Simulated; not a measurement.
# 1T-HfS2 bilayer (AB) in a perpendicular field, part 3 of 4

Aim: how the 1T-HfS2 bilayer (AB) screens a field along its normal, and what the field does to its bands. A positive field points along +c.

Plane-wave DFT, LDA, built-in PAW (the session's first sound run).

So far, gap along the path (eV): step 3 (atoms held, field 0) 0.801; step 5 (field -0.05 V/Å) 0.791; step 6 (field 0.1 V/Å) 0.765; step 7 (field 0.2 V/Å) 0.693; step 8 (field 0.3 V/Å) 0.607.

## (9) Response, atoms held

This step: plane-wave DFT, LDA, built-in PAW; response to a field along the normal, atoms held.

The dipoles give the slope, and the difference of two potentials shows where the field is screened.

This step gave:

* equivalent conductor thickness p/(ε₀AE): 9.560 Å
* distance between the outer atoms: 8.748 Å

Table of dipole of the cell by applied field:

```
applied field (V/Å)  dipole of the cell (e·Å)
             -0.050                   -0.0291
              0.000                    7.6e-7
              0.050                    0.0291
              0.100                    0.0581
              0.200                     0.116
              0.300                     0.174
```

Local field over the applied field, running mean. From the potentials at -0.05 and 0.05 V/Å; running mean over 2.5 Å. The local field over applied field by z:

z (Å), local field over applied field and a bar:
```
      4.5      0.999 ##############################
      5.0      0.998 ##############################
      5.5      0.993 ##############################
      6.0      0.977 #############################
      6.5      0.934 ############################
      7.0      0.838 #########################
      7.5      0.684 ####################
      8.0      0.507 ##############
      8.5      0.331 #########
      9.0      0.187 ####
      9.5      0.099 #
     10.0      0.066 
     10.5      0.057 
     11.0      0.066 
     11.5      0.102 #
     12.0      0.175 ####
     12.5      0.265 #######
     13.0      0.326 #########
     13.5      0.337 #########
     14.0      0.302 ########
     14.5      0.220 #####
     15.0      0.134 ##
     15.5      0.079 #
     16.0      0.059 
     16.5      0.059 
     17.0      0.078 #
     17.5      0.136 ##
     18.0      0.254 ######
     18.5      0.418 ###########
     19.0      0.597 #################
     19.5      0.767 #######################
     20.0      0.894 ###########################
     20.5      0.961 #############################
     21.0      0.987 ##############################
     21.5      0.996 ##############################
     22.0      0.999 ##############################
     22.5      1.000 ##############################
```

The induced electron density oscillates, so the rows of the table below give means over windows of 2.82 Å about each position, cut where the curve ends. Its maxima inside the range that stand out by 2 % of the span (Å: e/Å³ per V/Å): 8.2: 0.00376, 11.0: 5.0e-4, 14.1: 0.00276, 16.8: 5.6e-4. Its minima: 10.0: -5.6e-4, 12.6: -0.00276, 15.8: -5.0e-4, 18.6: -0.00376.

Electrons, planar mean, per unit field. The induced electron density by z; means over each step:

```
z (Å)  induced electron density (e/Å³ per V/Å)
 5.42                                   1.0e-4
 8.24                                  0.00178
11.06                                  -3.6e-4
13.88                                   3.5e-4
16.70                                  -2.2e-4
19.52                                 -0.00165
22.34                                  -1.4e-5
```

The smaller of the gaps on the path and on the k-mesh, counted as 0 under 0.03 eV. Gap against applied field:

```
applied field (V/Å)  gap (eV)
             -0.050     0.791
              0.000     0.801
              0.050     0.791
              0.100     0.765
              0.200     0.693
              0.300     0.607
```

By hand: between -0.05 and 0.05 V/Å the dipole changes by 0.05811 e·Å, a slope of 0.5811 e·Å²/V. A perfect conductor of thickness t has p = ε₀AEt, so t = 180.95 × 0.5811 / 11.001 = 9.56 Å (e/ε₀ = 180.95 V·Å, A in Å²).

The induced dipole is that of a conductor 9.56 Å thick.

## (10) Same geometry, cutoff 420 eV, functional LDA

This step: plane-wave DFT, LDA, built-in PAW.

The geometry is kept and the functional is LDA; other changes against the main runs: SCF threshold 1.0e-10 → 1.0e-09 eV and k-mesh 18×18×1 → 6×6×1.

File input.yaml:

```yaml
crystal:
  lattice:
    - [3.5641200581, 0.0, 0.0]
    - [-1.7820600291, 3.0866185125, 0.0]
    - [0.0, 0.0, 26.747734001]
  atoms:
    - { symbol: S, position: [0.6666666667, 0.3333333333, 0.3364771012] }
    - { symbol: Hf, position: [0.0, 0.0, 0.3902261711] }
    - { symbol: S, position: [0.3333333333, 0.6666666667, 0.4440979459] }
    - { symbol: S, position: [0.0, 0.0, 0.5559020541] }
    - { symbol: Hf, position: [0.3333333333, 0.6666666667, 0.6097738289] }
    - { symbol: S, position: [0.6666666667, 0.3333333333, 0.6635228988] }
kpoints:
  mp_grid: { grid: [6, 6, 1] }
hamiltonian:
  xc: lda
scf:
  occupations: { method: fermi_dirac, width: 0.02585 }
  convergence: { dr2_threshold: 1.0e-09 }
efield:
  axis: 3
  dipole_correction: true
  ramp_position: 0.97
  ramp_width: 0.06
  amplitude: 0.1
output:
  write_potential: true
  write_density: true
  volumetric_format: npy
```

Started as:

```bash
$ dft run input.yaml --threads 4 --pin off --max-ram 6144MiB --backend cpu --events-out ev --progress --plain --runs-dir out
```

Numbers of over 12 decimals in the logs are rounded to 6 here.

What it wrote:

```text
[...]
Crystal: 6 atoms, lattice volume = 294.254 Å³
Basis set: ecut = 420 eV, 5663 PW (Γ)
Bands: 46, of which v1, the nominal top of the filled ones, is band 38 counted from 1 (37 counted from 0)
Symmetry: 6 space group operations
k-points: 7 of 36 (time reversal used)
[...]
SCF iter   1: F=—  HF=-34442.839397 eV  |F-HF|=—  |Δ(HF+E_count)|=         —  Δρ=3.38e-2  dr2=4.96e0  ethr=3.10e-3  p=0.066 e·Å  D=4.05e-2 V/Å  ΔV_dip=-1.08 eV  dr2_dipole=6.56e-4  V_vac-E_F(+/−)=7.83/6.48 eV  ⟨swp⟩=7.3  Hψ=1395  notcnv=0
[...]
SCF iter  14: F=-34441.164838 eV  HF=-34441.164838 eV  |F-HF|=2.91e-11  |Δ(HF+E_count)|=  4.00e-10  Δρ=1.09e-7  dr2=5.07e-11  ethr=1.17e-12  p=0.058 e·Å  D=3.58e-2 V/Å  ΔV_dip=-0.96 eV  dr2_dipole=1.05e-12  V_vac-E_F(+/−)=6.66/5.18 eV  ⟨swp⟩=3.0  Hψ=758  notcnv=0
SCF 1 converged in 14 iterations: F = -34441.164838 eV  dr2 = 5.07e-11
[...]
SCF converged after 14 iterations
Free energy (F): -34441.164838 eV
[...]
Internal energy: -34441.164837 eV  (E = F + TS)
E sigma→0 (E₀):  -34441.164837 eV
Entropy (-TS):   -0.000000 eV (-0.000 meV/atom)
Fermi energy:    0.936685 eV
Dipole field:    D = 0.035776 V/Å  (p = 0.058177 e·Å, saw-weighted, corrected)
Work function:   not extracted (applied field tilts the vacuum); planar V_es + V_field profile in the machine report
[...]
--- Band table (eV; the first three rows and the last of 7) ---
  k-point 0: bands = [... 34 lower, 0.4325, 0.4325, 0.5639, 0.5639, 2.3028, 2.3028, 2.4090, 2.4090, ... 4 higher]
  k-point 1: bands = [... 34 lower, -0.3206, -0.2322, -0.0907, 0.2118, 2.1344, 2.3036, 3.1521, 3.2711, ... 4 higher]
  k-point 2: bands = [... 34 lower, -0.6906, -0.5911, -0.5346, -0.4376, 1.5196, 1.8190, 4.1067, 4.2273, ... 4 higher]
  k-point 6: bands = [... 34 lower, -1.6081, -1.4759, -1.1906, -1.1641, 3.0992, 3.2003, 3.8872, 3.9734, ... 4 higher]
```

Run time: 3.3 s. Hardware: 4 threads of Arm Neoverse V2, shared host; peak memory 0.59 GiB; 12 s of CPU time.

Numbers from this step:

| Item | Value |
| --- | --- |
| dipole along the normal | 0.05818 e·Å |

The dipole is 0.0582 e·Å.

## (11) Same geometry, cutoff 420 eV, functional LDA (run 2)

The same run in the opposite field.

input.yaml: that of step 10 with these lines changed.

```diff
@@ -24,3 +24,3 @@
   ramp_width: 0.06
-  amplitude: 0.1
+  amplitude: -0.1
 output:
```

What it wrote:

```text
[...]
Crystal: 6 atoms, lattice volume = 294.254 Å³
Basis set: ecut = 420 eV, 5663 PW (Γ)
Bands: 46, of which v1, the nominal top of the filled ones, is band 38 counted from 1 (37 counted from 0)
Symmetry: 6 space group operations
k-points: 7 of 36 (time reversal used)
[...]
k-point 0: bands = [... 34 lower, 0.4325, 0.4325, 0.5639, 0.5639, 2.3028, 2.3028, 2.4090, 2.4090, ... 4 higher]
  k-point 1: bands = [... 34 lower, -0.3206, -0.2323, -0.0907, 0.2118, 2.1343, 2.3036, 3.1521, 3.2710, ... 4 higher]
  k-point 2: bands = [... 34 lower, -0.6907, -0.5911, -0.5346, -0.4376, 1.5195, 1.8189, 4.1067, 4.2273, ... 4 higher]
  k-point 6: bands = [... 34 lower, -1.6081, -1.4760, -1.1907, -1.1642, 3.0991, 3.2003, 3.8872, 3.9733, ... 4 higher]
[key lines of the parts left out:]
SCF converged after 13 iterations
Free energy (F): -34441.164838 eV
Fermi energy:    0.936660 eV
Dipole field:    D = -0.035777 V/Å  (p = -0.058179 e·Å, saw-weighted, corrected)
```

Wall time 3.1 s (4 threads); peak memory 0.58 GiB; 11 s of CPU time.

The dipole is -0.0582 e·Å.

## (12) Response at this level

This step: plane-wave DFT, LDA, built-in PAW; response to a field along the normal, atoms held.

The two signs of the field give the slope at this level.

Numbers from this step:

```
equivalent conductor thickness p/(ε₀AE) : 9.569 Å
```

The induced dipole is that of a conductor 9.57 Å thick.

## (13) Same geometry, cutoff 420 eV, functional PBE

This step: plane-wave DFT, PBE, built-in PAW.

The geometry is kept and the functional is PBE; other changes against the main runs: SCF threshold 1.0e-10 → 1.0e-09 eV and k-mesh 18×18×1 → 6×6×1.

input.yaml: that of step 11 with these lines changed.

```diff
@@ -15,3 +15,3 @@
 hamiltonian:
-  xc: lda
+  xc: pbe
 scf:
@@ -24,3 +24,3 @@
   ramp_width: 0.06
-  amplitude: -0.1
+  amplitude: 0.1
 output:
```

What it wrote:

```text
[...]
Crystal: 6 atoms, lattice volume = 294.254 Å³
Basis set: ecut = 420 eV, 5663 PW (Γ)
Bands: 46, of which v1, the nominal top of the filled ones, is band 38 counted from 1 (37 counted from 0)
Symmetry: 6 space group operations
k-points: 7 of 36 (time reversal used)
[...]
k-point 0: bands = [... 34 lower, 0.6054, 0.6054, 0.7407, 0.7407, 2.6487, 2.6487, 2.7611, 2.7611, ... 4 higher]
  k-point 1: bands = [... 34 lower, -0.1118, -0.0315, 0.1134, 0.4005, 2.4760, 2.6458, 3.4807, 3.6041, ... 4 higher]
  k-point 2: bands = [... 34 lower, -0.4975, -0.3893, -0.3396, -0.2382, 1.8608, 2.1542, 4.4561, 4.5815, ... 4 higher]
  k-point 6: bands = [... 34 lower, -1.4110, -1.2719, -0.9972, -0.9675, 3.4587, 3.5657, 4.2286, 4.3062, ... 4 higher]
[key lines of the parts left out:]
SCF converged after 13 iterations
Free energy (F): -35060.195916 eV
Fermi energy:    1.191292 eV
Dipole field:    D = 0.035439 V/Å  (p = 0.057629 e·Å, saw-weighted, corrected)
```

Run time: 3.1 s. Hardware: 4 threads; peak memory 0.59 GiB.

The dipole is 0.0576 e·Å.

## (14) Same geometry, cutoff 420 eV, functional PBE (run 2)

The same run in the opposite field.

input.yaml: that of step 13 with these lines changed.

```diff
@@ -24,3 +24,3 @@
   ramp_width: 0.06
-  amplitude: 0.1
+  amplitude: -0.1
 output:
```

What it wrote:

```text
[...]
Crystal: 6 atoms, lattice volume = 294.254 Å³
Basis set: ecut = 420 eV, 5663 PW (Γ)
Bands: 46, of which v1, the nominal top of the filled ones, is band 38 counted from 1 (37 counted from 0)
Symmetry: 6 space group operations
k-points: 7 of 36 (time reversal used)
[...]
k-point 0: bands = [... 34 lower, 0.6054, 0.6054, 0.7407, 0.7407, 2.6487, 2.6487, 2.7611, 2.7611, ... 4 higher]
  k-point 1: bands = [... 34 lower, -0.1118, -0.0315, 0.1134, 0.4005, 2.4760, 2.6458, 3.4807, 3.6041, ... 4 higher]
  k-point 2: bands = [... 34 lower, -0.4975, -0.3893, -0.3396, -0.2382, 1.8608, 2.1542, 4.4561, 4.5815, ... 4 higher]
  k-point 6: bands = [... 34 lower, -1.4110, -1.2719, -0.9972, -0.9675, 3.4587, 3.5657, 4.2286, 4.3062, ... 4 higher]
[key lines of the parts left out:]
SCF converged after 13 iterations
Free energy (F): -35060.195916 eV
Fermi energy:    1.191293 eV
Dipole field:    D = -0.035439 V/Å  (p = -0.057629 e·Å, saw-weighted, corrected)
```

Run time: 3.1 s. Hardware: 4 threads; peak memory 0.6 GiB; 12 s of CPU time.

The dipole is -0.0576 e·Å.

## (15) Response at this level

This step: plane-wave DFT, PBE, built-in PAW; response to a field along the normal, atoms held.

The induced dipole is that of a conductor 9.48 Å thick.

## (16) Same geometry, cutoff 500 eV, functional r2SCAN

This step: plane-wave DFT, r2SCAN, built-in PAW.

The geometry is kept and the functional is r2SCAN; other changes against the main runs: SCF threshold 1.0e-10 → 1.0e-09 eV, cutoff 420 → 500 and k-mesh 18×18×1 → 6×6×1.

input.yaml: that of step 14 with these lines changed.

```diff
@@ -15,3 +15,3 @@
 hamiltonian:
-  xc: pbe
+  xc: r2scan
 scf:
@@ -24,3 +24,3 @@
   ramp_width: 0.06
-  amplitude: -0.1
+  amplitude: 0.1
 output:
```

What it wrote:

```text
[...]
Crystal: 6 atoms, lattice volume = 294.254 Å³
Basis set: ecut = 500 eV, 7573 PW (Γ), exchange–correlation on 108×108×800 points (64 copies of the dense FFT grid, shifted against one another)
Bands: 46, of which v1, the nominal top of the filled ones, is band 38 counted from 1 (37 counted from 0)
Symmetry: 6 space group operations
k-points: 7 of 36 (time reversal used)
[...]
k-point 0: bands = [... 34 lower, 0.3116, 0.3116, 0.4549, 0.4549, 2.6953, 2.6953, 2.8157, 2.8157, ... 4 higher]
  k-point 1: bands = [... 34 lower, -0.4058, -0.3202, -0.1667, 0.1247, 2.5433, 2.7208, 3.5427, 3.6732, ... 4 higher]
  k-point 2: bands = [... 34 lower, -0.8213, -0.6870, -0.6547, -0.5351, 1.9215, 2.2225, 4.5581, 4.6917, ... 4 higher]
  k-point 6: bands = [... 34 lower, -1.7601, -1.6105, -1.3292, -1.2986, 3.5619, 3.6767, 4.3410, 4.4188, ... 4 higher]
[key lines of the parts left out:]
SCF converged after 12 iterations
Free energy (F): -35100.004592 eV
Fermi energy:    1.069460 eV
Dipole field:    D = 0.034912 V/Å  (p = 0.056773 e·Å, saw-weighted, corrected)
```

The job ended after 7.4 s (4 threads; peak memory 1.1 GiB; 28 s of CPU time).

The dipole is 0.0568 e·Å.

## (17) Same geometry, cutoff 500 eV, functional r2SCAN (run 2)

The same run in the opposite field.

input.yaml: that of step 16 with these lines changed.

```diff
@@ -24,3 +24,3 @@
   ramp_width: 0.06
-  amplitude: 0.1
+  amplitude: -0.1
 output:
```

What it wrote:

```text
[...]
Crystal: 6 atoms, lattice volume = 294.254 Å³
Basis set: ecut = 500 eV, 7573 PW (Γ), exchange–correlation on 108×108×800 points (64 copies of the dense FFT grid, shifted against one another)
Bands: 46, of which v1, the nominal top of the filled ones, is band 38 counted from 1 (37 counted from 0)
Symmetry: 6 space group operations
k-points: 7 of 36 (time reversal used)
[...]
k-point 0: bands = [... 34 lower, 0.3116, 0.3116, 0.4549, 0.4549, 2.6953, 2.6953, 2.8157, 2.8157, ... 4 higher]
  k-point 1: bands = [... 34 lower, -0.4058, -0.3202, -0.1667, 0.1247, 2.5433, 2.7208, 3.5427, 3.6732, ... 4 higher]
  k-point 2: bands = [... 34 lower, -0.8213, -0.6870, -0.6547, -0.5351, 1.9215, 2.2226, 4.5581, 4.6917, ... 4 higher]
  k-point 6: bands = [... 34 lower, -1.7601, -1.6105, -1.3292, -1.2986, 3.5619, 3.6767, 4.3410, 4.4188, ... 4 higher]
[key lines of the parts left out:]
SCF converged after 11 iterations
Free energy (F): -35100.004592 eV
Fermi energy:    1.069460 eV
Dipole field:    D = -0.034914 V/Å  (p = -0.056776 e·Å, saw-weighted, corrected)
```

The job ended after 7 s (4 threads; peak memory 1.1 GiB; 26 s of CPU time).

The dipole is -0.0568 e·Å.

## (18) Response at this level

This step: plane-wave DFT, r2SCAN, built-in PAW; response to a field along the normal, atoms held.

The induced dipole is that of a conductor 9.34 Å thick.

## (19) Same geometry, cutoff 420 eV, functional HSE06

This step: plane-wave DFT, HSE06, built-in PAW.

The geometry is kept and the functional is HSE06; other changes against the main runs: SCF threshold 1.0e-10 → 1.0e-09 eV and k-mesh 18×18×1 → 6×6×1.

input.yaml: that of step 17 with these lines changed.

```diff
@@ -15,3 +15,3 @@
 hamiltonian:
-  xc: r2scan
+  xc: hse06
 scf:
@@ -24,3 +24,3 @@
   ramp_width: 0.06
-  amplitude: -0.1
+  amplitude: 0.1
 output:
```

What it wrote:

```text
[...]
Crystal: 6 atoms, lattice volume = 294.254 Å³
Basis set: ecut = 420 eV, 5663 PW (Γ)
Bands: 46, of which v1, the nominal top of the filled ones, is band 38 counted from 1 (37 counted from 0)
Symmetry: 6 space group operations
k-points: 7 of 36 (time reversal used)
[...]
k-point 0: bands = [... 34 lower, -0.0001, -0.0001, 0.1502, 0.1502, 2.9964, 2.9964, 3.1224]
  k-point 1: bands = [... 34 lower, -0.7791, -0.6621, -0.5005, -0.2207, 2.7846, 2.9714, 3.8842]
  k-point 2: bands = [... 34 lower, -1.2228, -1.0865, -1.0480, -0.9314, 2.1015, 2.4245, 4.9813]
  k-point 6: bands = [... 34 lower, -2.2322, -2.0748, -1.7995, -1.7726, 3.8797, 3.9990, 4.7089]
  guard bands above this table: 5 of the run's 46 bands. The solve was not asked for them (output.publish_guard_bands: true or output.eigenvalues: true publishes all)
[key lines of the parts left out:]
Free energy (F): -35063.605785 eV
Fermi energy:    0.998596 eV
Dipole field:    D = 0.034646 V/Å  (p = 0.056339 e·Å, saw-weighted, corrected)
```

Elapsed: 41 s, on 4 threads; peak memory 3.7 GiB.

A gap read on the k-mesh alone can miss the band edges.

The dipole is 0.0563 e·Å.

## (20) Same geometry, cutoff 420 eV, functional HSE06 (run 2)

The same run in the opposite field.

input.yaml: that of step 19 with these lines changed.

```diff
@@ -24,3 +24,3 @@
   ramp_width: 0.06
-  amplitude: 0.1
+  amplitude: -0.1
 output:
```

What it wrote:

```text
[...]
Crystal: 6 atoms, lattice volume = 294.254 Å³
Basis set: ecut = 420 eV, 5663 PW (Γ)
Bands: 46, of which v1, the nominal top of the filled ones, is band 38 counted from 1 (37 counted from 0)
Symmetry: 6 space group operations
k-points: 7 of 36 (time reversal used)
[...]
--- Band table (eV; the first three rows and the last of 7) ---
  k-point 0: bands = [... 34 lower, -0.0001, -0.0001, 0.1502, 0.1502, 2.9964, 2.9964, 3.1224]
  k-point 1: bands = [... 34 lower, -0.7791, -0.6621, -0.5005, -0.2207, 2.7846, 2.9714, 3.8842]
  k-point 2: bands = [... 34 lower, -1.2228, -1.0865, -1.0480, -0.9313, 2.1015, 2.4245, 4.9813]
  k-point 6: bands = [... 34 lower, -2.2322, -2.0748, -1.7995, -1.7726, 3.8797, 3.9990, 4.7089]
[...]
[key lines of the parts left out:]
Free energy (F): -35063.605785 eV
Fermi energy:    0.998598 eV
Dipole field:    D = -0.034655 V/Å  (p = -0.056354 e·Å, saw-weighted, corrected)
```

Run time: 40 s. Hardware: 4 threads; peak memory 3.7 GiB.

The dipole is -0.0564 e·Å.

## (21) Comparing the runs

Times are for 4 threads of Arm Neoverse V2, shared host. The series side by side:

```
no.  functional     field  dipole along the normal (e·Å)   time  memory (GiB)
  1         lda   0.1 V/Å                        0.05818  3.3 s          0.59
  2         lda  -0.1 V/Å                       -0.05818  3.1 s          0.58
  3         pbe   0.1 V/Å                        0.05763  3.1 s          0.59
  4         pbe  -0.1 V/Å                       -0.05763  3.1 s          0.60
  5      r2scan   0.1 V/Å                        0.05677  7.4 s           1.1
  6      r2scan  -0.1 V/Å                       -0.05678    7 s           1.1
  7       hse06   0.1 V/Å                        0.05634   41 s           3.7
  8       hse06  -0.1 V/Å                       -0.05635   40 s           3.7
```

## (22) Response at this level

This step: plane-wave DFT, HSE06, built-in PAW; response to a field along the normal, atoms held.

The induced dipole is that of a conductor 9.27 Å thick.

(Continued in part 4 of 4.)

[Logs are printed without paths, hosts, clocks, repeated set-up lines and the standing remarks that a program may print on its own settings, such as how far it seeks lower states.]

[Hosts, paths, dates, database ids (printed as entryN), source tags and the programs' standing remarks are cut or masked in the printed files.]

[Maps of the electrostatic potential energy from the program leave out the sawtooth potential of an applied field or a dipole correction, so their vacuum need not be flat; planar profiles and work functions include it.]
